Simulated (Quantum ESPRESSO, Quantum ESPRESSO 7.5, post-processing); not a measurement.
## Thickness dependence of 2H-MoSe2

Aim: screening, gap and ionisation potential of 2H-MoSe2 against the number of layers.

Calculated with Quantum ESPRESSO 7.5; plane-wave DFT, PBE, GBRV ultrasoft pseudopotentials (geometry by pw.x at PBE-D3(BJ), GBRV ultrasoft).

This is a report of a sequence of runs, with most program output left out.

## 1. Starting point

The cell holds 3 atoms: 2 Se and 1 Mo. Its edges and angles: a = 3.320 Å, b = 3.320 Å, c = 20.531 Å, α = 90.0°, β = 90.0°, γ = 120.0°. It derives from MoSe2. Vacuum lies along c.

## 2. Variable-cell relaxation, 1 layer

Cell and atoms are relaxed with a D3(BJ) correction; only the in-plane cell moves (cell_dofree = 2Dxy), and the cutoff is raised for the stress.

File n1.relax.in:

```
&control
  prefix = 'n1.relax'
  outdir = './out'
  pseudo_dir = './pseudo'
  nstep = 50
  forc_conv_thr = 0.0004
  calculation = 'vc-relax'
  etot_conv_thr = 1e-06
/
&system
  ibrav = 0
  nat = 3
  ntyp = 2
  ecutwfc = 50
  ecutrho = 250
  vdw_corr = 'grimme-d3'
  dftd3_version = 4
  occupations = 'smearing'
  smearing = 'fd'
  degauss = 0.004
/
&electrons
  conv_thr = 1e-09
  mixing_beta = 0.4
  electron_maxstep = 120
  mixing_mode = 'plain'
/
&ions
/
&cell
  cell_dofree = '2Dxy'
  press_conv_thr = 0.3
/
ATOMIC_SPECIES
  Se  78.9710  se_pbe_v1.uspp.F.UPF
  Mo  95.9500  mo_pbe_v1.uspp.F.UPF
CELL_PARAMETERS angstrom
  3.32000000000000 0.00000000000000 0.00000000000000
  -1.66000000000000 2.87520434056434 0.00000000000000
  0.00000000000000 0.00000000000000 20.53106367355032
ATOMIC_POSITIONS crystal
  Se  0.333333333333 0.666666666667 0.414006801360
  Mo  0.000000000000 0.000000000000 0.500000000000
  Se  0.333333333333 0.666666666667 0.585993198640
K_POINTS automatic
  12 12 1 0 0 0
```

The run is started by

```
$ OMP_NUM_THREADS=1 mpirun -n 4 pw.x -nk 4 -in n1.relax.in > n1.relax.out
```

Run time: 1.7 min. Hardware: 4 MPI ranks of Arm Neoverse V2, shared host; peak memory 0.69 GiB.

The steps of the relaxation:

| step | energy less that of the first step (eV) | largest force (eV/Å) | volume (Å³) |
| --- | --- | --- | --- |
| 1 | 0.0000 | 1.4851 | 195.98 |
| 2 | -0.0932 | 1.0440 | 194.59 |
| 3 | -0.1562 | 0.5004 | 193.05 |
| 4 | -0.1733 | 0.0623 | 191.61 |
| 5 | -0.1735 | 0.0009 | 191.74 |
| 6 | -0.1735 | 0.0029 | 191.72 |
| 7 | -0.1733 | 0.0030 | 191.72 |

| cell as run | before | after | change |
| --- | --- | --- | --- |
| a (Å) | 3.320 | 3.284 | -1.1 % |
| b (Å) | 3.320 | 3.284 | -1.1 % |

The atoms that moved most (Å, along periodic axes as changes of fractional coordinates times the final cell, across vacuum about the mean position):

| atom | dx | dy | dz | length |
| --- | --- | --- | --- | --- |
| Se3 | 0.000 | 0.000 | -0.092 | 0.092 |
| Se1 | 0.000 | 0.000 | 0.092 | 0.092 |

Final coordinates:

```
CELL_PARAMETERS angstrom
3.28367 0.00000 0.00000
-1.64183 2.84374 0.00000
0.00000 0.00000 20.53106
ATOMIC_POSITIONS crystal
Se 0.33333 0.66667 0.41849
Mo 0.00000 0.00000 0.50000
Se 0.33333 0.66667 0.58151
```

 The last row is no step: it is a fresh SCF in the final cell with a new plane-wave basis, +0 meV from the row before.

Numbers from this step:

| Item | Value |
| --- | --- |
| free energy | -3085.3639 eV |
| Fermi energy | 0.3675 eV |

## 3. SCF with pw.x, 1 layer: no field

The zero-field run is the reference. tefield and dipfield are on already, so that all runs share k-points and boundary.

Level of this step: plane-wave DFT, PBE, GBRV ultrasoft pseudopotentials (Quantum ESPRESSO 7.5).

File n1.f0.in:

```
&control
  prefix = 'n1.f0'
  outdir = './out'
  pseudo_dir = './pseudo'
  calculation = 'scf'
  tprnfor = .true.
  tefield = .true.
  dipfield = .true.
/
&system
  ibrav = 0
  nat = 3
  ntyp = 2
  ecutwfc = 40
  ecutrho = 200
  occupations = 'smearing'
  smearing = 'fd'
  degauss = 0.004
  edir = 3
  emaxpos = 0.97
  eopreg = 0.04
  eamp = 0.0
  nbnd = 17
/
&electrons
  conv_thr = 1e-09
  mixing_beta = 0.4
  electron_maxstep = 120
  mixing_mode = 'plain'
/
ATOMIC_SPECIES
  Se  78.9710  se_pbe_v1.uspp.F.UPF
  Mo  95.9500  mo_pbe_v1.uspp.F.UPF
CELL_PARAMETERS angstrom
  3.28366507600000 0.00000000000000 0.00000000000000
  -1.64183253800000 2.84373737400000 0.00000000000000
  0.00000000000000 0.00000000000000 20.53106367400000
ATOMIC_POSITIONS crystal
  Se  0.333333333300 0.666666666700 0.418491764500
  Mo  0.000000000000 0.000000000000 0.500000000000
  Se  0.333333333300 0.666666666700 0.581508235500
K_POINTS automatic
  12 12 1 0 0 0
```

The run is started by

```
$ OMP_NUM_THREADS=1 mpirun -n 4 pw.x -nk 4 -in n1.f0.in > n1.f0.out
```

Run time: 31 s. Hardware: 4 MPI ranks; peak memory 0.44 GiB.

Numbers from this step:

```
free energy                          : -3084.3246 eV
Fermi energy                         : 0.3685 eV
dipole along the normal              : 2.08e-5 e·Å
valence top, on the run's zero       : -0.3833 eV
conduction bottom, on the run's zero : 1.166 eV
gap by band count                    : 1.550 eV
```

The run needed 11 iterations to bring the estimated error under 1e-09 Ry; the largest force on any atom, held or free, is 0.13 eV/Å.

## 4. Electrostatic potential, 1 layer

plot_num = 11 writes the bare and Hartree potential. It leaves out exchange and correlation, which fade slowly, so it flattens close to the surface.

File n1.f0.pot.in:

```
&inputpp
  prefix = 'n1.f0'
  outdir = './out'
  filplot = 'n1.f0.pot.dat'
  plot_num = 11
/
```

The run is started by

```
$ OMP_NUM_THREADS=1 mpirun -n 4 pp.x -in n1.f0.pot.in > n1.f0.pot.out
```

Run time: 0.86 s. Hardware: 4 MPI ranks; peak memory 0.09 GiB; 3.2 s of CPU time.

This step gave:

```
slope of the potential above                                          : 5.43e-5 eV/Å
upper vacuum line continued to the top atoms, over the valence top    : 5.286 eV
slope of the potential below                                          : -3.73e-5 eV/Å
lower vacuum line continued to the bottom atoms, over the valence top : 5.286 eV
vacuum level at the upper face over the valence top of the mesh       : 5.286 eV
vacuum level at the lower face over the valence top of the mesh       : 5.286 eV
```

Electrostatic potential energy of an electron, with the sawtooth; zero at the highest filled level of the SCF mesh. The potential energy, planar mean by z:

z (Å), potential energy, planar mean (eV) and a bar from the least value:
```
      0.0        5.3 ##############################
      0.5        5.3 ##############################
      1.0        5.3 ##############################
      1.5        5.3 ##############################
      2.0        5.3 ##############################
      2.5        5.3 ##############################
      3.0        5.3 ##############################
      3.5        5.3 ##############################
      4.0        5.3 ##############################
      4.5        5.3 ##############################
      5.0        5.3 ##############################
      5.5        5.3 ##############################
      6.0        5.3 ##############################
      6.5        5.2 ##############################
      7.0        4.8 #############################
      7.5        3.2 ############################
      8.0       -4.0 ####################
      8.5      -15.7 #######
      9.0      -10.6 ############
      9.5       -5.9 #################
     10.0      -20.5 #
     10.5      -21.5 
     11.0       -6.4 #################
     11.5       -9.9 #############
     12.0      -16.0 ######
     12.5       -4.9 ###################
     13.0        3.0 ###########################
     13.5        4.8 #############################
     14.0        5.2 ##############################
     14.5        5.3 ##############################
     15.0        5.3 ##############################
     15.5        5.3 ##############################
     16.0        5.3 ##############################
     16.5        5.3 ##############################
     17.0        5.3 ##############################
     17.5        5.3 ##############################
     18.0        5.3 ##############################
     18.5        5.3 ##############################
     19.0        5.3 ##############################
     19.5        5.3 ##############################
     20.0        5.3 ##############################
```

## 5. SCF with pw.x, 1 layer: field 0.1 V/Å

eamp is the field in Hartree atomic units (1 a.u. = 51.42 V/Å). With dipfield on, it is the field in the vacuum beside an isolated sheet. The run starts from the density of the one before.

n1.f1.in, as its differences from the input of step 3:

```diff
@@ -1,3 +1,3 @@
 &control
-  prefix = 'n1.f0'
+  prefix = 'n1.f1'
   outdir = './out'
@@ -21,3 +21,3 @@
   eopreg = 0.04
-  eamp = 0.0
+  eamp = 0.00194469
   nbnd = 17
@@ -29,2 +29,3 @@
   mixing_mode = 'plain'
+  startingpot = 'file'
 /
```

The run is started by

```
$ cp -r out/n1.f0.save out/n1.f1.save
$ OMP_NUM_THREADS=1 mpirun -n 4 pw.x -nk 4 -in n1.f1.in > n1.f1.out
```

The job ended after 28 s (4 MPI ranks; peak memory 0.56 GiB).

Read from the output:

```
free energy                          : -3084.3260 eV
Fermi energy                         : 0.383 eV
dipole along the normal              : 0.02886 e·Å
valence top, on the run's zero       : -0.3688 eV
conduction bottom, on the run's zero : 1.181 eV
```

## 6. Ground state, 1 layer: field −0.1 V/Å

The field is reversed. With a mirror plane this checks symmetry and convergence alone; for a polar sheet it tests linearity.

n1.f2.in, as its differences from the input of step 5:

```diff
@@ -1,3 +1,3 @@
 &control
-  prefix = 'n1.f1'
+  prefix = 'n1.f2'
   outdir = './out'
@@ -21,3 +21,3 @@
   eopreg = 0.04
-  eamp = 0.00194469
+  eamp = -0.00194469
   nbnd = 17
```

The run is started by

```
$ cp -r out/n1.f0.save out/n1.f2.save
$ OMP_NUM_THREADS=1 mpirun -n 4 pw.x -nk 4 -in n1.f2.in > n1.f2.out
```

Run time: 26 s. Hardware: 4 MPI ranks; peak memory 0.56 GiB; 1.8 min of CPU time.

Read from the output:

```
Fermi energy                         : 0.3531 eV
dipole along the normal              : -0.02886 e·Å
valence top, on the run's zero       : -0.3986 eV
conduction bottom, on the run's zero : 1.151 eV
```

## 7. Electrostatic potential, 1 layer

File n1.f1.pot.in:

```
&inputpp
  prefix = 'n1.f1'
  outdir = './out'
  filplot = 'n1.f1.pot.dat'
  plot_num = 11
/
```

The run is started by

```
$ OMP_NUM_THREADS=1 mpirun -n 4 pp.x -in n1.f1.pot.in > n1.f1.pot.out
```

The job ended after 0.86 s (4 MPI ranks; peak memory 0.1 GiB; 3.2 s of CPU time).

Numbers from this step:

```
slope of the potential above                                          : 0.1000 eV/Å
upper vacuum line continued to the top atoms, over the valence top    : 5.174 eV
slope of the potential below                                          : 0.09995 eV/Å
lower vacuum line continued to the bottom atoms, over the valence top : 5.399 eV
```

The slope in the vacuum is 0.100 eV/Å for an applied 0.10 V/Å, as it should be.

## 8. Bands along a path, 1 layer: no field

The density is frozen and the levels are solved along a path.

n1.f0.bands.in, as its differences from the input of step 6:

```diff
@@ -1,7 +1,6 @@
 &control
-  prefix = 'n1.f2'
+  prefix = 'n1.f0.bands'
   outdir = './out'
   pseudo_dir = './pseudo'
-  calculation = 'scf'
-  tprnfor = .true.
+  calculation = 'bands'
   tefield = .true.
@@ -21,3 +20,3 @@
   eopreg = 0.04
-  eamp = -0.00194469
+  eamp = 0.0
   nbnd = 17
@@ -25,7 +24,6 @@
 &electrons
-  conv_thr = 1e-09
+  conv_thr = 1e-07
   mixing_beta = 0.4
   electron_maxstep = 120
-  mixing_mode = 'plain'
-  startingpot = 'file'
+  mixing_mode = 'local-TF'
 /
@@ -42,3 +40,7 @@
   Se  0.333333333300 0.666666666700 0.581508235500
-K_POINTS automatic
-  12 12 1 0 0 0
+K_POINTS crystal_b
+4
+  0.0000000000 0.0000000000 0.0000000000 12
+  0.5000000000 0.0000000000 0.0000000000 12
+  0.3333333333 0.3333333333 0.0000000000 12
+  0.0000000000 0.0000000000 0.0000000000 1
```

The run is started by

```
$ cp -r out/n1.f0.save out/n1.f0.bands.save
$ cp out/n1.f0.xml out/n1.f0.bands.xml
$ OMP_NUM_THREADS=1 mpirun -n 4 pw.x -nk 4 -in n1.f0.bands.in > n1.f0.bands.out
```

Run time: 14 s. Hardware: 4 MPI ranks; peak memory 0.28 GiB.

This step gave:

```
dipole along the normal              : 2.08e-5 e·Å
valence top, on the run's zero       : -0.3830 eV
conduction bottom, on the run's zero : 1.167 eV
```

Band numbers count within the set of bands kept for display. The electronic bands at the labelled points (eV, zero at the highest filled level of the SCF mesh; v1 is the highest filled band, c1 the lowest empty one):

| point | v4 | v3 | v2 | v1 | c1 | c2 | c3 | c4 |
| --- | --- | --- | --- | --- | --- | --- | --- | --- |
| Γ | -1.94 | -1.11 | -1.11 | -0.35 | 2.92 | 2.92 | 3.16 | 3.16 |
| halfway | -2.08 | -1.39 | -1.35 | -0.84 | 1.81 | 2.29 | 2.57 | 3.71 |
| M | -2.76 | -1.96 | -0.73 | -0.61 | 1.96 | 2.37 | 3.56 | 4.07 |
| halfway | -3.01 | -2.30 | -1.96 | -0.25 | 1.90 | 2.65 | 3.06 | 4.04 |
| K | -3.41 | -3.00 | -2.18 | 0.00 | 1.55 | 2.55 | 3.13 | 4.47 |
| halfway | -2.95 | -1.71 | -1.03 | -0.73 | 1.60 | 2.24 | 2.33 | 3.90 |
| Γ | -1.94 | -1.11 | -1.11 | -0.35 | 2.92 | 2.92 | 3.16 | 3.16 |

Along this path the valence top lies at K and the conduction bottom at K.

## 9. Polarisability from the dipole between 0 and 0.1 V/A, 1 layer

Numbers from this step:

- change of slope in the vacuum: 0.09999 eV/Å
- polarisability a cell: 4.152 Å³
- sheet polarisability 4πα/A: 5.588 Å

The change of the potential energy, second field less first by z:

| z (Å) | change of the potential energy, second field less first (eV) |
| --- | --- |
| 0.0 | -0.373 |
| 0.5 | -0.696 |
| 1.0 | -0.646 |
| 1.5 | -0.596 |
| 2.0 | -0.546 |
| 2.5 | -0.496 |
| 3.0 | -0.446 |
| 3.5 | -0.396 |
| 4.0 | -0.346 |
| 4.5 | -0.296 |
| 5.0 | -0.247 |
| 5.5 | -0.197 |
| 6.0 | -0.148 |
| 6.5 | -0.102 |
| 7.0 | -0.0605 |
| 7.5 | -0.0299 |
| 8.0 | -0.0140 |
| 8.5 | -0.00712 |
| 9.0 | -0.00431 |
| 9.5 | -0.00385 |
| 10.0 | -0.00171 |
| 10.5 | 0.00152 |
| 11.0 | 0.00384 |
| 11.5 | 0.00444 |
| 12.0 | 0.00714 |
| 12.5 | 0.0139 |
| 13.0 | 0.0291 |
| 13.5 | 0.0593 |
| 14.0 | 0.101 |
| 14.5 | 0.147 |
| 15.0 | 0.196 |
| 15.5 | 0.245 |
| 16.0 | 0.295 |
| 16.5 | 0.345 |
| 17.0 | 0.395 |
| 17.5 | 0.445 |
| 18.0 | 0.495 |
| 18.5 | 0.545 |
| 19.0 | 0.595 |
| 19.5 | 0.645 |
| 20.0 | 0.541 |

## 10. Self-consistent run, 1 layer: spin-orbit coupling

Spin-orbit coupling needs fully relativistic files and spinor wave functions.

Level of this step: plane-wave DFT, PBE, PseudoDojo fully relativistic norm-conserving pseudopotentials (Quantum ESPRESSO 7.5).

File n1.soc.in:

```
&control
  prefix = 'n1.soc'
  outdir = './out'
  pseudo_dir = './pseudo'
  calculation = 'scf'
  tprnfor = .true.
/
&system
  ibrav = 0
  nat = 3
  ntyp = 2
  ecutwfc = 78
  ecutrho = 312
  occupations = 'smearing'
  smearing = 'fd'
  degauss = 0.004
  noncolin = .true.
  lspinorb = .true.
  nbnd = 54
/
&electrons
  conv_thr = 1e-07
  mixing_beta = 0.4
  electron_maxstep = 120
  mixing_mode = 'local-TF'
/
ATOMIC_SPECIES
  Se  78.9710  Se.dojo-fr-pbe-0.4-standard.upf
  Mo  95.9500  Mo.dojo-fr-pbe-0.4-standard.upf
CELL_PARAMETERS angstrom
  3.28366507600000 0.00000000000000 0.00000000000000
  -1.64183253800000 2.84373737400000 0.00000000000000
  0.00000000000000 0.00000000000000 20.53106367400000
ATOMIC_POSITIONS crystal
  Se  0.333333333300 0.666666666700 0.418491764500
  Mo  0.000000000000 0.000000000000 0.500000000000
  Se  0.333333333300 0.666666666700 0.581508235500
K_POINTS automatic
  12 12 1 0 0 0
```

The run is started by

```
$ OMP_NUM_THREADS=1 mpirun -n 4 pw.x -nk 4 -in n1.soc.in > n1.soc.out
```

Wall time 3 min (4 MPI ranks); peak memory 1.8 GiB.

Numbers from this step:

```
free energy                          : -8511.0560 eV
Fermi energy                         : 1.127 eV
valence top, on the run's zero       : 0.4418 eV
conduction bottom, on the run's zero : 1.885 eV
gap by band count                    : 1.443 eV
```

## 11. Electrostatic potential, 1 layer

File n1.soc.pot.in:

```
&inputpp
  prefix = 'n1.soc'
  outdir = './out'
  filplot = 'n1.soc.pot.dat'
  plot_num = 11
/
```

The run is started by

```
$ OMP_NUM_THREADS=1 mpirun -n 4 pp.x -in n1.soc.pot.in > n1.soc.pot.out
```

Run time: 0.81 s. Hardware: 4 MPI ranks; peak memory 0.1 GiB; 3 s of CPU time.

Numbers from this step:

```
potential in the middle of the vacuum, over the valence top : 5.205 eV
```

Electrostatic potential energy of an electron; zero at the highest filled level of the SCF mesh. Potential energy, planar mean against z:

z (Å), potential energy, planar mean (eV) and a bar from the least value:
```
        0        5.2 ##############################
        1        5.2 ##############################
        2        5.2 ##############################
        3        5.2 ##############################
        4        5.2 ##############################
        5        5.2 ##############################
        6        5.2 ##############################
        7        4.7 #############################
        8       -3.6 ####################
        9       -9.0 ###############
       10      -22.6 
       11       -6.1 ##################
       12      -13.0 ##########
       13        2.9 ############################
       14        5.1 ##############################
       15        5.2 ##############################
       16        5.2 ##############################
       17        5.2 ##############################
       18        5.2 ##############################
       19        5.2 ##############################
       20        5.2 ##############################
```

## 12. Bands along a path, 1 layer: spin-orbit coupling

n1.soc.bands.in, as its differences from the input of step 8:

```diff
@@ -1,3 +1,3 @@
 &control
-  prefix = 'n1.f0.bands'
+  prefix = 'n1.soc.bands'
   outdir = './out'
@@ -5,4 +5,2 @@
   calculation = 'bands'
-  tefield = .true.
-  dipfield = .true.
 /
@@ -12,4 +10,4 @@
   ntyp = 2
-  ecutwfc = 40
-  ecutrho = 200
+  ecutwfc = 78
+  ecutrho = 312
   occupations = 'smearing'
@@ -17,7 +15,5 @@
   degauss = 0.004
-  edir = 3
-  emaxpos = 0.97
-  eopreg = 0.04
-  eamp = 0.0
-  nbnd = 17
+  noncolin = .true.
+  lspinorb = .true.
+  nbnd = 54
 /
@@ -30,4 +26,4 @@
 ATOMIC_SPECIES
-  Se  78.9710  se_pbe_v1.uspp.F.UPF
-  Mo  95.9500  mo_pbe_v1.uspp.F.UPF
+  Se  78.9710  Se.dojo-fr-pbe-0.4-standard.upf
+  Mo  95.9500  Mo.dojo-fr-pbe-0.4-standard.upf
 CELL_PARAMETERS angstrom
```

The run is started by

```
$ cp -r out/n1.soc.save out/n1.soc.bands.save
$ cp out/n1.soc.xml out/n1.soc.bands.xml
$ OMP_NUM_THREADS=1 mpirun -n 4 pw.x -nk 4 -in n1.soc.bands.in > n1.soc.bands.out
```

Elapsed: 2.4 min, on 4 MPI ranks; peak memory 1 GiB; 9.7 min of CPU time.

This step gave:

| Quantity | Value |
| --- | --- |
| valence top, on the run's zero | 0.4428 eV |
| conduction bottom, on the run's zero | 1.886 eV |
| gap by band count | 1.444 eV |

Band numbers count within the set of bands kept for display. The electronic bands at the labelled points (eV, zero at the highest filled level of the SCF mesh; v1 is the highest filled band, c1 the lowest empty one):

| point | v4 | v3 | v2 | v1 | c1 | c2 | c3 | c4 |
| --- | --- | --- | --- | --- | --- | --- | --- | --- |
| Γ | -1.11 | -1.11 | -0.43 | -0.43 | 2.69 | 2.69 | 2.95 | 2.95 |
| halfway | -1.37 | -1.37 | -0.92 | -0.92 | 1.72 | 1.72 | 2.19 | 2.19 |
| M | -0.84 | -0.84 | -0.68 | -0.68 | 1.86 | 1.86 | 2.28 | 2.28 |
| halfway | -2.03 | -2.01 | -0.41 | -0.26 | 1.79 | 1.81 | 2.48 | 2.62 |
| K | -2.28 | -2.25 | -0.18 | 0.00 | 1.44 | 1.47 | 2.45 | 2.46 |
| halfway | -1.22 | -1.05 | -0.85 | -0.76 | 1.50 | 1.51 | 2.12 | 2.15 |
| Γ | -1.11 | -1.11 | -0.43 | -0.43 | 2.69 | 2.69 | 2.95 | 2.95 |

Along this path the valence top lies at K and the conduction bottom at K.

(Part 1 of 2 ends here.)

[Logs are printed without paths, hosts, clocks, repeated set-up lines and the standing remarks that a program may print on its own settings, such as how far it seeks lower states.]

[Hosts, paths, dates, database ids (printed as entryN), source tags and the programs' standing remarks are cut or masked in the printed files.]

[Maps of the electrostatic potential energy from the unnamed code leave out the sawtooth potential of an applied field or a dipole correction, so their vacuum need not be flat; planar profiles and work functions include it.]
